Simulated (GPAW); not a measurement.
# Sc K-edge XANES of Sc2C (P-3m1)

What does one-electron theory with a core hole give for the Sc K edge of Sc2C (P-3m1)?

Main program and level: GPAW 26.7.0; X-ray absorption from dipole matrix elements to empty bands, plane-wave PAW LDA.

Report form: the programs' logs are mostly left out.

**1. The structure**

It takes space group P-3m1 (No. 164, trigonal). The conventional cell has a = 3.333 Å, b = 3.333 Å, c = 5.650 Å, α = 90.00°, β = 90.00°, γ = 120.00°. Nearest to Sc lie 3 C at 2.28 Å. C has 6 Sc at 2.28 Å nearest. Farther neighbours are not listed.

As a file:

```xyz
3
Lattice="3.3328 0.0000 0.0000 -1.6664 2.8863 0.0000 0.0000 0.0000 5.6499" Properties=species:S:1:pos:R:3 pbc="T T T"
Sc    0.0000    1.9242    1.5957
Sc    1.6664    0.9621    4.0541
C     0.0000    0.0000    2.8249
```

**2. The field without a hole**

A plain self-consistent run shows whether there is a gap, which decides the set-up of the core-hole run.

scf.py reads:

```python
import numpy as np
from ase import Atoms
from ase.parallel import parprint, paropen
from gpaw import GPAW, PW, FermiDirac, Mixer, MixerDif, setup_paths
from gpaw.test import gen
setup_paths.insert(0, '.')
gen('Sc', name='nch1s', xcname='LDA', corehole=(1, 0, 0), write_xml=True)
from gpaw.mpi import world
world.barrier()

atoms = Atoms('Sc2C',
    cell=[[3.33283715, 0, 0],
     [-1.66641858, 2.88632164, 0],
     [0, 0, 5.64986816]],
    scaled_positions=[[0.33333333, 0.66666667, 0.28243633],
     [0.66666667, 0.33333333, 0.71756367],
     [0, 0, 0.5]],
    pbc=True)
atoms.calc = calc = GPAW(legacy_gpaw=True, mode=PW(430, force_complex_dtype=True), xc='LDA', setups={0: 'nch1s'},
    kpts={'size': (9, 9, 5), 'gamma': True}, occupations=FermiDirac(0.05),
    charge=0, mixer=Mixer(0.1, 5, 50), maxiter=150,
    convergence={'density': 0.0001, 'eigenstates': 1e-6}, txt='scf.txt')
energy = atoms.get_potential_energy() + calc.get_reference_energy()
ef = calc.get_fermi_level()
out = dict(energy=energy, fermi=ef, forces=atoms.get_forces().tolist())
parprint(f'all-electron energy {energy:.4f} eV, Fermi level {ef:.4f} eV')
ev = np.array([[calc.get_eigenvalues(k, s) for k in range(len(calc.get_ibz_k_points()))] for s in range(calc.get_number_of_spins())])
out['homo'], out['lumo'], out['counts'] = ev[ev < ef].max(), ev[ev > ef].min(), sorted(set((ev < ef).sum((0, 2)).tolist()))
out['filled'] = (ev[:, 0] < ef).sum(1).tolist()
import json
with paropen('out.json', 'w') as f:
    json.dump(out, f)
```

Launch:

```console
> OMP_NUM_THREADS=1 mpirun -n 2 gpaw python scf.py
```

Elapsed: 37 s, on 2 MPI ranks of Arm Neoverse V2, shared host; peak memory 0.21 GiB; 73 s of CPU time.

The mesh shows no gap, so the system is treated as a metal and the core electron is put at the Fermi level (neutral cell).

**3. Spectrum without a core hole, Sc atom 1**

Without a hole the spectrum is the empty density of states of the right symmetry on the absorber, weighted by matrix elements. It needs only the small cell and serves as the baseline. The data set with a hole of occupation 0 only carries the core orbital.

The absorber has 3 C at 2.28 Å (pyramidal, site symmetry 3m).

xas.py reads:

```python
import numpy as np
from ase import Atoms
from ase.parallel import parprint, paropen
from gpaw import GPAW, PW, FermiDirac, Mixer, MixerDif, setup_paths
from gpaw.test import gen
setup_paths.insert(0, '.')
gen('Sc', name='nch1s', xcname='LDA', corehole=(1, 0, 0), write_xml=True)
from gpaw.mpi import world
world.barrier()

atoms = Atoms('Sc2C',
    cell=[[3.33283715, 0, 0],
     [-1.66641858, 2.88632164, 0],
     [0, 0, 5.64986816]],
    scaled_positions=[[0.33333333, 0.66666667, 0.28243633],
     [0.66666667, 0.33333333, 0.71756367],
     [0, 0, 0.5]],
    pbc=True)
atoms.calc = calc = GPAW(legacy_gpaw=True, mode=PW(430, force_complex_dtype=True), xc='LDA', setups={0: 'nch1s'},
    kpts={'size': (12, 12, 6), 'gamma': True}, occupations=FermiDirac(0.1),
    charge=0, mixer=Mixer(0.1, 5, 50), maxiter=150,
    convergence={'density': 0.0001, 'eigenstates': 1e-6}, txt='scf.txt')
energy = atoms.get_potential_energy() + calc.get_reference_energy()
ef = calc.get_fermi_level()
out = dict(energy=energy, fermi=ef, forces=atoms.get_forces().tolist())
parprint(f'all-electron energy {energy:.4f} eV, Fermi level {ef:.4f} eV')
ev = np.array([[calc.get_eigenvalues(k, s) for k in range(len(calc.get_ibz_k_points()))] for s in range(calc.get_number_of_spins())])
out['homo'], out['lumo'], out['counts'] = ev[ev < ef].max(), ev[ev > ef].min(), sorted(set((ev < ef).sum((0, 2)).tolist()))
out['filled'] = (ev[:, 0] < ef).sum(1).tolist()

from ase.units import Ha
from gpaw.xas import dipole_matrix_elements
nb = int(calc.get_number_of_electrons() / 2) + 46
top = nb
nscf = calc.fixed_density(kpts={'size': (9, 9, 5), 'gamma': True},
    convergence={'eigenstates': 1.0}, txt='nscf.txt')
nscf.diagonalize_full_hamiltonian(nbands=nb)
cell = atoms.cell.array
ops = [cell.T @ U.T @ np.linalg.inv(cell.T) for U in nscf.wfs.kd.symmetry.op_scc]
E = np.arange(-25, 34, 0.1)
fwhm = np.interp(E, [4, 25], [0.9, 3.5])
Y, X, zero, highest = 0, 0, 1e9, 1e9
for spin in range(nscf.get_number_of_spins()):
    wfs = nscf.wfs
    A = dipole_matrix_elements(wfs.setups[0])
    eps = np.zeros((wfs.kd.nibzkpts, nb))
    d = np.zeros((3, A.shape[1], wfs.kd.nibzkpts, nb), complex)
    for kpt in wfs.kpt_u:
        if kpt.s == spin and 0 in kpt.P_ani:
            eps[kpt.k] = kpt.eps_n * Ha
            d[:, :, kpt.k] = (kpt.weight * wfs.nspins / 2) ** 0.5 * np.inner(A, kpt.P_ani[0])
    world.sum(eps)
    world.sum(d)
    T = np.einsum('amkn,bmkn->abkn', d, d.conj()).real
    T = sum(np.einsum('ai,ijkn,bj->abkn', R, T, R) for R in ops) / len(ops)
    empty = eps > ef
    zero, highest = min(zero, eps[empty].min()), min(highest, eps[:, top - 1].min())
    lines = [(eps, T, empty)] if spin == 0 else lines + [(eps, T, empty)]
for eps, T, empty in lines:
    f = np.einsum('aakn->akn', T).reshape(3, -1)
    x = eps.ravel() - zero
    w = np.interp(x, E, fwhm) / 2.35482
    g = np.exp(-0.5 * ((E[:, None] - x) / w) ** 2) / (w * (2 * np.pi) ** 0.5)
    Y = Y + (f * empty.ravel()) @ g.T
    X = X + (f * ~empty.ravel()) @ g.T
out.update(E=E.round(2).tolist(), xas=Y.tolist(), xes=X.tolist(), zero=zero, valid=highest - zero, nk=len(eps), nb=nb)
for i in range(0, len(E), 10):
    parprint(f'{E[i]:7.2f}', *(f'{v:10.3e}' for v in Y[:, i]))
import json
with paropen('out.json', 'w') as f:
    json.dump(out, f)
```

Launch:

```console
> OMP_NUM_THREADS=1 mpirun -n 2 gpaw python xas.py
```

Run time: 4.2 min. Hardware: 2 MPI ranks; peak memory 0.47 GiB.

The Sc K spectrum, Sc atom 1, no core hole (energy from the lowest empty level; intensity scaled to a mean of 1 over the first 20 eV; polarised curves are means over the symmetry-equivalent atoms):

```csv
E (eV),isotropic,ε ⊥ c,ε ∥ c
-2.0,0.00,0.00,0.00
-1.5,0.00,0.00,0.00
-1.0,0.01,0.01,0.00
-0.5,0.13,0.16,0.08
0.0,0.54,0.64,0.33
0.5,0.73,0.82,0.54
1.0,0.50,0.53,0.42
1.5,0.21,0.22,0.20
2.0,0.12,0.13,0.09
2.5,0.17,0.18,0.16
3.0,0.25,0.26,0.25
3.5,0.31,0.31,0.31
4.0,0.34,0.35,0.32
4.5,0.37,0.41,0.30
5.0,0.50,0.57,0.35
5.5,0.67,0.71,0.57
6.0,0.76,0.69,0.90
6.5,0.69,0.53,1.02
7.0,0.62,0.42,1.01
7.5,0.66,0.47,1.05
8.0,0.75,0.61,1.05
8.5,0.86,0.76,1.05
9.0,0.96,0.88,1.10
9.5,1.03,0.98,1.15
10.0,1.08,1.07,1.12
10.5,1.09,1.14,1.01
11.0,1.09,1.18,0.90
11.5,1.13,1.24,0.92
12.0,1.26,1.35,1.10
12.5,1.44,1.49,1.35
13.0,1.59,1.63,1.52
13.5,1.66,1.72,1.54
14.0,1.67,1.78,1.45
14.5,1.64,1.79,1.35
15.0,1.60,1.76,1.30
15.5,1.56,1.69,1.30
16.0,1.52,1.62,1.33
16.5,1.48,1.54,1.37
17.0,1.46,1.48,1.42
17.5,1.45,1.45,1.47
18.0,1.46,1.42,1.54
18.5,1.45,1.38,1.61
19.0,1.43,1.32,1.65
19.5,1.40,1.26,1.67
20.0,1.36,1.21,1.66
20.5,1.34,1.18,1.64
21.0,1.33,1.18,1.63
21.5,1.34,1.19,1.63
22.0,1.37,1.24,1.64
22.5,1.43,1.32,1.66
23.0,1.50,1.42,1.66
23.5,1.56,1.53,1.63
24.0,1.62,1.64,1.57
24.5,1.66,1.74,1.50
25.0,1.69,1.82,1.44
25.5,1.72,1.87,1.40
26.0,1.72,1.90,1.38
26.5,1.72,1.89,1.39
27.0,1.71,1.86,1.41
27.5,1.70,1.82,1.44
28.0,1.68,1.79,1.47
28.5,1.67,1.75,1.49
29.0,1.66,1.73,1.51
29.5,1.65,1.72,1.51
30.0,1.65,1.72,1.51
30.5,1.66,1.74,1.51
31.0,1.67,1.75,1.51
31.5,1.68,1.77,1.51
32.0,1.70,1.79,1.53
```

Main maxima below 30 eV (height): 0.4 eV (0.73), 6.0 eV (0.76), 13.8 eV (1.67) and 26.1 eV (1.72). A K edge sees empty p states. The weak features of the first eV are p character mixed into the empty d bands; the main 4p edge lies above them.

The same matrix elements for filled bands give the Sc K emission of Sc atom 1 (ground-state approximation; energy from the lowest empty level, largest value 1):

```csv
E (eV),emission
-24.00,0.00
-23.25,0.00
-22.50,0.00
-21.75,0.00
-21.00,0.00
-20.25,0.00
-19.50,0.00
-18.75,0.00
-18.00,0.00
-17.25,0.00
-16.50,0.00
-15.75,0.00
-15.00,0.00
-14.25,0.00
-13.50,0.00
-12.75,0.00
-12.00,0.00
-11.25,0.00
-10.50,0.01
-9.75,0.19
-9.00,0.67
-8.25,0.26
-7.50,0.00
-6.75,0.00
-6.00,0.00
-5.25,0.00
-4.50,0.02
-3.75,0.23
-3.00,0.55
-2.25,0.85
-1.50,0.84
-0.75,0.60
0.00,0.35
0.75,0.02
1.50,0.00
2.25,0.00
3.00,0.00
```

Emission maxima: -8.8 eV (0.69) and -1.8 eV (1.00).

**4. Supercell without a hole, the energy reference**

The photon energy needs a difference of total energies, so the cell and mesh of the coming hole run are first run without a hole.

scf.py: that of step 2 with these lines changed.

```diff
@@ -10,12 +10,18 @@
 
-atoms = Atoms('Sc2C',
-    cell=[[3.33283715, 0, 0],
-     [-1.66641858, 2.88632164, 0],
-     [0, 0, 5.64986816]],
-    scaled_positions=[[0.33333333, 0.66666667, 0.28243633],
-     [0.66666667, 0.33333333, 0.71756367],
-     [0, 0, 0.5]],
+atoms = Atoms('Sc6C3',
+    cell=[[0, 0, -5.64986816],
+     [4.99925573, -2.88632164, 0],
+     [-0, -5.77264328, 0]],
+    scaled_positions=[[0.71756367, 0, 0.66666667],
+     [0.71756367, 0.33333333, 0],
+     [0.71756367, 0.66666667, 0.33333333],
+     [0.28243633, 0.33333333, 0.66666667],
+     [0.28243633, 0.66666667, 0],
+     [0.28243633, 0, 0.33333333],
+     [0.5, 0, 0],
+     [0.5, 0.33333333, 0.33333333],
+     [0.5, 0.66666667, 0.66666667]],
     pbc=True)
 atoms.calc = calc = GPAW(legacy_gpaw=True, mode=PW(430, force_complex_dtype=True), xc='LDA', setups={0: 'nch1s'},
-    kpts={'size': (9, 9, 5), 'gamma': True}, occupations=FermiDirac(0.05),
+    kpts={'size': (5, 5, 5), 'gamma': True}, occupations=FermiDirac(0.1),
     charge=0, mixer=Mixer(0.1, 5, 50), maxiter=150,
```

Launch:

```console
> OMP_NUM_THREADS=1 mpirun -n 2 gpaw python scf.py
```

Run time: 3.6 min. Hardware: 2 MPI ranks; peak memory 0.32 GiB; 7.3 min of CPU time.

Reference energy: -127571.709 eV with the cores included.

**5. Spectrum with XCH, Sc atom 1**

The holes are 5.7 Å apart. In GPAW the data set carries the hole's charge, so charge=0 means a charged cell and charge=-1 a neutral one. The excited electron is kept in the cell, where it fills the lowest empty states and screens the hole. After the field has converged, empty bands are computed with the density fixed and the dipole matrix elements are summed.

xas.py: that of step 3 with these lines changed.

```diff
@@ -6,3 +6,3 @@
 setup_paths.insert(0, '.')
-gen('Sc', name='nch1s', xcname='LDA', corehole=(1, 0, 0), write_xml=True)
+gen('Sc', name='fch1s', xcname='LDA', corehole=(1, 0, 1), write_xml=True)
 from gpaw.mpi import world
@@ -10,13 +10,19 @@
 
-atoms = Atoms('Sc2C',
-    cell=[[3.33283715, 0, 0],
-     [-1.66641858, 2.88632164, 0],
-     [0, 0, 5.64986816]],
-    scaled_positions=[[0.33333333, 0.66666667, 0.28243633],
-     [0.66666667, 0.33333333, 0.71756367],
-     [0, 0, 0.5]],
+atoms = Atoms('Sc6C3',
+    cell=[[0, 0, -5.64986816],
+     [4.99925573, -2.88632164, 0],
+     [-0, -5.77264328, 0]],
+    scaled_positions=[[0.71756367, 0, 0.66666667],
+     [0.71756367, 0.33333333, 0],
+     [0.71756367, 0.66666667, 0.33333333],
+     [0.28243633, 0.33333333, 0.66666667],
+     [0.28243633, 0.66666667, 0],
+     [0.28243633, 0, 0.33333333],
+     [0.5, 0, 0],
+     [0.5, 0.33333333, 0.33333333],
+     [0.5, 0.66666667, 0.66666667]],
     pbc=True)
-atoms.calc = calc = GPAW(legacy_gpaw=True, mode=PW(430, force_complex_dtype=True), xc='LDA', setups={0: 'nch1s'},
-    kpts={'size': (12, 12, 6), 'gamma': True}, occupations=FermiDirac(0.1),
-    charge=0, mixer=Mixer(0.1, 5, 50), maxiter=150,
+atoms.calc = calc = GPAW(legacy_gpaw=True, mode=PW(430, force_complex_dtype=True), xc='LDA', setups={0: 'fch1s'},
+    kpts={'size': (5, 5, 5), 'gamma': True}, occupations=FermiDirac(0.1),
+    charge=-1, mixer=Mixer(0.1, 5, 50), maxiter=150,
     convergence={'density': 0.0001, 'eigenstates': 1e-6}, txt='scf.txt')
@@ -32,10 +38,9 @@
 from gpaw.xas import dipole_matrix_elements
-nb = int(calc.get_number_of_electrons() / 2) + 46
-top = nb
-nscf = calc.fixed_density(kpts={'size': (9, 9, 5), 'gamma': True},
-    convergence={'eigenstates': 1.0}, txt='nscf.txt')
-nscf.diagonalize_full_hamiltonian(nbands=nb)
+nb = int(calc.get_number_of_electrons() / 2) + 130
+top, nb = nb, nb + 8 + nb // 12
+nscf = calc.fixed_density(kpts={'size': (5, 5, 5), 'gamma': True}, nbands=nb,
+    convergence={'bands': top, 'eigenstates': 1e-5}, maxiter=60, txt='nscf.txt')
 cell = atoms.cell.array
 ops = [cell.T @ U.T @ np.linalg.inv(cell.T) for U in nscf.wfs.kd.symmetry.op_scc]
-E = np.arange(-25, 34, 0.1)
+E = np.arange(-6, 34, 0.1)
 fwhm = np.interp(E, [4, 25], [0.9, 3.5])
```

Launch:

```console
> OMP_NUM_THREADS=1 mpirun -n 2 gpaw python xas.py
```

Run time: 11 min. Hardware: 2 MPI ranks; peak memory 0.63 GiB; 21 min of CPU time.

The Sc K spectrum, Sc atom 1, excited-electron core hole (neutral cell) (energy from the lowest empty level; intensity scaled to a mean of 1 over the first 20 eV; polarised curves are means over the symmetry-equivalent atoms):

```csv
E (eV),isotropic,ε ⊥ c,ε ∥ c
-2.00,0.00,0.00,0.00
-1.25,0.00,0.00,0.00
-0.50,0.11,0.14,0.04
0.25,0.61,0.72,0.40
1.00,0.42,0.44,0.38
1.75,0.17,0.17,0.16
2.50,0.19,0.20,0.17
3.25,0.23,0.23,0.22
4.00,0.35,0.36,0.33
4.75,0.42,0.47,0.33
5.50,0.55,0.44,0.76
6.25,0.60,0.36,1.07
7.00,0.65,0.48,1.01
7.75,0.85,0.76,1.01
8.50,1.04,1.05,1.01
9.25,1.15,1.17,1.13
10.00,1.18,1.22,1.11
10.75,1.19,1.30,0.98
11.50,1.28,1.37,1.10
12.25,1.50,1.50,1.49
13.00,1.69,1.69,1.71
13.75,1.69,1.77,1.53
14.50,1.59,1.74,1.29
15.25,1.49,1.63,1.23
16.00,1.42,1.49,1.27
16.75,1.38,1.39,1.34
17.50,1.37,1.33,1.44
18.25,1.36,1.27,1.53
19.00,1.32,1.20,1.57
19.75,1.28,1.14,1.56
20.50,1.25,1.11,1.53
21.25,1.25,1.12,1.50
22.00,1.29,1.19,1.50
22.75,1.38,1.32,1.48
23.50,1.46,1.48,1.42
24.25,1.51,1.61,1.33
25.00,1.53,1.67,1.24
25.75,1.52,1.68,1.20
26.50,1.49,1.63,1.21
27.25,1.46,1.57,1.24
28.00,1.43,1.50,1.28
28.75,1.41,1.46,1.30
29.50,1.40,1.44,1.30
30.25,1.40,1.45,1.28
31.00,1.41,1.48,1.26
31.75,1.42,1.49,1.27
```

Main maxima below 30 eV (height): 0.4 eV (0.64), 13.3 eV (1.71) and 25.0 eV (1.53). 

The total-energy difference is 4493.24 eV. One term is added: -21.68 eV, since the hole is spin-paired here and a spin-polarised one costs that much less in the free atom (computed apart). The photon energy is then 4471.56 eV. The tabulated edge of the element is 4492 eV. The functional leaves an error in such absolute values: in the free atom LDA prices this hole 12.5 eV below PBE (computed apart), and PBE is itself good to a few eV.

**6. Reference energy of the cell**

The cell and mesh change for the next run, so it gets a reference energy of its own.

scf.py: that of step 4 with these lines changed.

```diff
@@ -10,18 +10,12 @@
 
-atoms = Atoms('Sc6C3',
-    cell=[[0, 0, -5.64986816],
-     [4.99925573, -2.88632164, 0],
-     [-0, -5.77264328, 0]],
-    scaled_positions=[[0.71756367, 0, 0.66666667],
-     [0.71756367, 0.33333333, 0],
-     [0.71756367, 0.66666667, 0.33333333],
-     [0.28243633, 0.33333333, 0.66666667],
-     [0.28243633, 0.66666667, 0],
-     [0.28243633, 0, 0.33333333],
-     [0.5, 0, 0],
-     [0.5, 0.33333333, 0.33333333],
-     [0.5, 0.66666667, 0.66666667]],
+atoms = Atoms('Sc2C',
+    cell=[[1.66641858, -2.88632164, 0],
+     [-3.33283715, 0, 0],
+     [0, 0, -5.64986816]],
+    scaled_positions=[[0.33333333, 0.66666667, 0.71756367],
+     [0.66666667, 0.33333333, 0.28243633],
+     [0, 0, 0.5]],
     pbc=True)
 atoms.calc = calc = GPAW(legacy_gpaw=True, mode=PW(430, force_complex_dtype=True), xc='LDA', setups={0: 'nch1s'},
-    kpts={'size': (5, 5, 5), 'gamma': True}, occupations=FermiDirac(0.1),
+    kpts={'size': (8, 8, 5), 'gamma': True}, occupations=FermiDirac(0.1),
     charge=0, mixer=Mixer(0.1, 5, 50), maxiter=150,
```

Launch:

```console
> OMP_NUM_THREADS=1 mpirun -n 2 gpaw python scf.py
```

Elapsed: 28 s, on 2 MPI ranks; peak memory 0.2 GiB; 56 s of CPU time.

(Part 1 of 2 ends here.)

[Logs are printed without paths, hosts, clocks, repeated set-up lines and the standing remarks that a program may print on its own settings, such as how far it seeks lower states.]

[Hosts, paths, dates, database ids (printed as entryN), source tags and the programs' standing remarks are cut or masked in the printed files.]

[Lists of maxima count a maximum above −3 eV only where it reaches 4 % of the highest in the window and stands out from its surroundings by 2 % of it (1.5 % where it reaches 55 %); shoulders and weaker maxima are passed over, and of the rest the first, up to two pre-edge ones and the few strongest are named.]
